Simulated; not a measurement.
# How fast states decay through H2IBr, part 3 of 3

Aim: relax a made-up compound, H2IBr, and see how good a tunnel barrier it would be. It is built by putting I for part of the Br in the HBr structure of space group Cmc2_1, with the volume rescaled by atomic radii. The parent structure comes from the Materials Project.

PBE DFT, plane waves, PAW files (the session's first sound run).

So far, decay constant at the filling level, zone centre (Å⁻¹): step 4 (decaying states in the gap, PBE) 0.369; step 6 (r2SCAN, cutoff 500 eV) 0.394.

The structure was built from a prototype and need not be the compound's stable phase.

## Step 7: A repeat with changed settings: output.transmission.temperature = 600.0

This step: PBE DFT, plane waves, PAW files; complex bands by layer matching along the plane's normal; changed: output.transmission.temperature = 600.0.

This run repeats an earlier one, its twin (the complex run, plane (001)), with one setting changed (output.transmission.temperature; files written aside). It is meant to test how the leads' temperature enters. Where the input is shown as a difference, that is against the step before, not the twin.

The input, input.yaml:

```yaml
crystal:
  lattice:
    - [4.971042441, 0.0, 0.0]
    - [1.557943522, 4.720601119, 0.0]
    - [-0.043182509, 0.05972502, 5.809674463]
  atoms:
    - { symbol: H, position: [0.0502993386, 0.9497006614, 0.3101678494] }
    - { symbol: H, position: [0.9400142052, 0.0599857948, 0.8203736634] }
    - { symbol: I, position: [0.2490296425, 0.7509703575, 0.5157027443] }
    - { symbol: Br, position: [0.7606568137, 0.2393431863, 0.9957557429] }
kpoints:
  mp_grid: { grid: [6, 6, 4] }
scf:
  occupations: { method: fixed }
hamiltonian:
  xc: pbe
output:
  eigenvalues: true
  transmission:
    leads: [[0, 0]]
    kpoints: [[0.0, 0.0], [0.5, 0.0]]
    e_range: [-1.0, 5.29]
    de: 0.16
    temperature: 600.0
```

Started as:

```bash
> dft run input.yaml --threads 2 --pin off --max-ram 4096MiB --backend cpu --events-out ev --progress --plain --runs-dir out
```

Numbers of over 12 decimals in the logs are rounded to 6 here.

The program printed:

```text
[...]
Crystal: 4 atoms, lattice volume = 136.332 Å³
Basis set: ecut = 420 eV, 2667 PW (Γ)
Bands: 17, of which v1, the nominal top of the filled ones, is band 13 counted from 1 (12 counted from 0)
Symmetry: 2 space group operations
[...]
k-points: 47 of 144 (time reversal used)
[...]
SCF iter   1: F=—  HF=-10328.332606 eV  |F-HF|=—  |Δ(HF+E_count)|=         —  Δρ=1.89e-3  dr2=7.55e-3  ethr=1.77e-3  ⟨swp⟩=5.0  Hψ=3946  notcnv=0  defer=94
[...]
SCF iter   7: F=-10328.332256 eV  HF=-10328.332256 eV  |F-HF|=1.32e-9  |Δ(HF+E_count)|=   4.08e-8  Δρ=2.68e-6  dr2=1.07e-8  ethr=3.85e-10  ⟨swp⟩=8.7  Hψ=4224  notcnv=0
SCF 1 converged in 7 iterations: F = -10328.332256 eV  dr2 = 1.07e-8
[...]
transmission: 10 of 20 steps passed
transmission: 20 of 20 steps passed
SCF converged after 7 iterations
Free energy (F): -10328.332256 eV
[...]
Internal energy: -10328.332256 eV  (E = F + TS)
E sigma→0 (E₀):  -10328.332256 eV
Fermi energy:    -1.013200 eV
[...]
--- Band table (eV; the first three rows and the last of 47) ---
  k-point 0: bands = [... 9 lower, -1.7755, -1.7659, -1.2870, -1.0277, 3.2755, 3.8128, 5.3378, 6.2188]
  k-point 1: bands = [... 9 lower, -1.9727, -1.7619, -1.4563, -1.0205, 3.8880, 4.2135, 5.7043, 6.1759]
  k-point 2: bands = [... 9 lower, -2.1604, -1.7578, -1.6095, -1.0132, 4.5711, 5.1301, 5.5722, 6.0442]
  k-point 46: bands = [... 9 lower, -2.1975, -2.1404, -1.6755, -1.6731, 4.3547, 5.1013, 6.5778, 6.6023]
--- Transmission ---
  basis      : 209 plane waves across, 10 finite elements along
  points     : 2, as listed
[...]
crystal 0  : H2I1Br1, at the sites [0, 0], period 5.8097 Å: whole cells are its period
[...]
channels       : 0.000000e0 a spin
[...]
slowest decay  : 0.3686 /Å at (0.0000, 0.0000)
```

Run time: 23 s. Hardware: 2 threads of Arm Neoverse V2, shared host; peak memory 0.65 GiB.

Numbers from this step:

* free energy: -10328.3323 eV
* Fermi energy: -1.013 eV
* gap on the k-mesh: 4.289 eV
* level to which the leads are filled: 2.144 eV from the Fermi level
* decay constant at the filling level, zone centre: 0.3686 Å⁻¹
* decay constant at the filling level, slowest listed point: 0.3686 Å⁻¹

K parallel (0, 0); values up to 1.5 1/Å, a degenerate pair printed once or twice; energies at which all values exceed this have no row. Im kz of the slowest decaying states against energy, zero at the highest filled level on the SCF mesh:

| energy (eV) | decay 1 (Å⁻¹) | decay 2 (Å⁻¹) | decay 3 (Å⁻¹) | decay 4 (Å⁻¹) |
| --- | --- | --- | --- | --- |
| -1.00 | 0.349 | 0.848 | 0.868 | 1.03 |
| -0.68 | 0.150 | 0.177 | 0.602 | 0.85 |
| -0.52 | 0.243 | 0.798 | 0.840 | 0.888 |
| -0.20 | 0.148 | 0.342 | 0.697 | 0.821 |
| -0.04 | 0.241 | 0.377 | 0.379 | 0.810 |
| 0.28 | 0.320 | 0.430 | 0.732 | 0.789 |
| 0.44 | 0.341 | 0.450 | 0.777 | 0.797 |
| 0.76 | 0.368 | 0.482 | 0.754 | 0.866 |
| 0.92 | 0.375 | 0.494 | 0.741 | 0.887 |
| 1.24 | 0.384 | 0.512 | 0.715 | 0.914 |
| 1.56 | 0.385 | 0.523 | 0.688 | 0.929 |
| 1.72 | 0.383 | 0.527 | 0.673 | 0.933 |
| 2.04 | 0.375 | 0.532 | 0.642 | 0.937 |
| 2.20 | 0.369 | 0.532 | 0.625 | 0.937 |
| 2.52 | 0.352 | 0.532 | 0.588 | 0.934 |
| 2.68 | 0.342 | 0.532 | 0.567 | 0.932 |
| 3.00 | 0.317 | 0.526 | 0.924 | 1.01 |
| 3.32 | 0.284 | 0.498 | 0.914 | 0.992 |
| 3.48 | 0.263 | 0.483 | 0.908 | 0.985 |
| 3.80 | 0.211 | 0.420 | 0.474 | 0.895 |
| 3.96 | 0.176 | 0.387 | 0.466 | 0.887 |
| 4.28 | 0.0289 | 0.310 | 0.447 | 0.871 |
| 4.44 | 0.262 | 0.435 | 0.862 | 0.931 |
| 4.76 | 0.109 | 0.408 | 0.842 | 0.889 |
| 4.92 | 0.392 | 0.832 | 0.864 | 0.899 |
| 5.24 | 0.355 | 0.810 | 0.810 | 0.868 |

K parallel (0.5, 0); values up to 1.5 1/Å, a degenerate pair printed once or twice; energies at which all values exceed this have no row. Table of Im kz of the slowest decaying states by energy, zero at the highest filled level on the SCF mesh:

| energy (eV) | decay 1 (Å⁻¹) | decay 2 (Å⁻¹) | decay 3 (Å⁻¹) | decay 4 (Å⁻¹) |
| --- | --- | --- | --- | --- |
| -1.00 | 0.377 | 0.453 | 0.867 | 1.23 |
| -0.68 | 0.115 | 0.693 | 0.743 | 1.20 |
| -0.36 | 0.191 | 0.305 | 0.476 | 0.809 |
| -0.04 | 0.255 | 0.329 | 0.604 | 0.860 |
| 0.28 | 0.364 | 0.392 | 0.719 | 0.887 |
| 0.60 | 0.399 | 0.444 | 0.769 | 0.901 |
| 0.92 | 0.419 | 0.479 | 0.795 | 0.906 |
| 1.24 | 0.431 | 0.502 | 0.807 | 0.905 |
| 1.56 | 0.436 | 0.516 | 0.811 | 0.900 |
| 1.88 | 0.436 | 0.523 | 0.809 | 0.891 |
| 2.20 | 0.430 | 0.522 | 0.802 | 0.879 |
| 2.36 | 0.425 | 0.520 | 0.797 | 0.872 |
| 2.68 | 0.412 | 0.511 | 0.785 | 0.856 |
| 3.00 | 0.392 | 0.497 | 0.770 | 0.837 |
| 3.32 | 0.365 | 0.477 | 0.751 | 0.815 |
| 3.64 | 0.330 | 0.451 | 0.730 | 0.791 |
| 3.96 | 0.280 | 0.418 | 0.706 | 0.764 |
| 4.28 | 0.205 | 0.376 | 0.680 | 0.734 |
| 4.60 | 0.321 | 0.650 | 0.701 | 0.715 |
| 4.92 | 0.245 | 0.617 | 0.664 | 0.684 |
| 5.24 | 0.106 | 0.579 | 0.621 | 0.651 |

The temperature enters the conductance and not T(E) itself. No conductance was computed here for it to change.

## Step 8: Summary of results

```yaml
band_gap: 4.29 eV
least_decay_constant_at_mid_gap_normal_to_001: 0.369 Å⁻¹
least_decay_constant_r2scan: 0.394 Å⁻¹
```

With PBE, the slowest decay at the wavevectors tried is κ = 0.369 Å⁻¹, normal to (001). Through such a film the transmission near mid-gap falls as exp(−2κd), a factor of ten every 3.1 Å. A free electron under a barrier of half the gap would need a mass of 0.24 mₑ to decay at this rate. With r2SCAN the gap goes from 4.29 to 4.86 eV and the decay constant, over the first 2 listed wavevectors, from 0.369 to 0.394 Å⁻¹. The compound is made up by substitution; its stability against other phases and against distortions of the cell's symmetry was not tested. A semilocal functional narrows gaps, while spin-orbit coupling, left out here, narrows them in compounds of heavy elements, so the error in κ can go either way.

[Logs are printed without paths, hosts, clocks, repeated set-up lines and the standing remarks that a program may print on its own settings, such as how far it seeks lower states.]

[Hosts, paths, dates, database ids (printed as entryN), source tags and the programs' standing remarks are cut or masked in the printed files.]

[New means built here by substitution; the compound itself may be known and measured.]
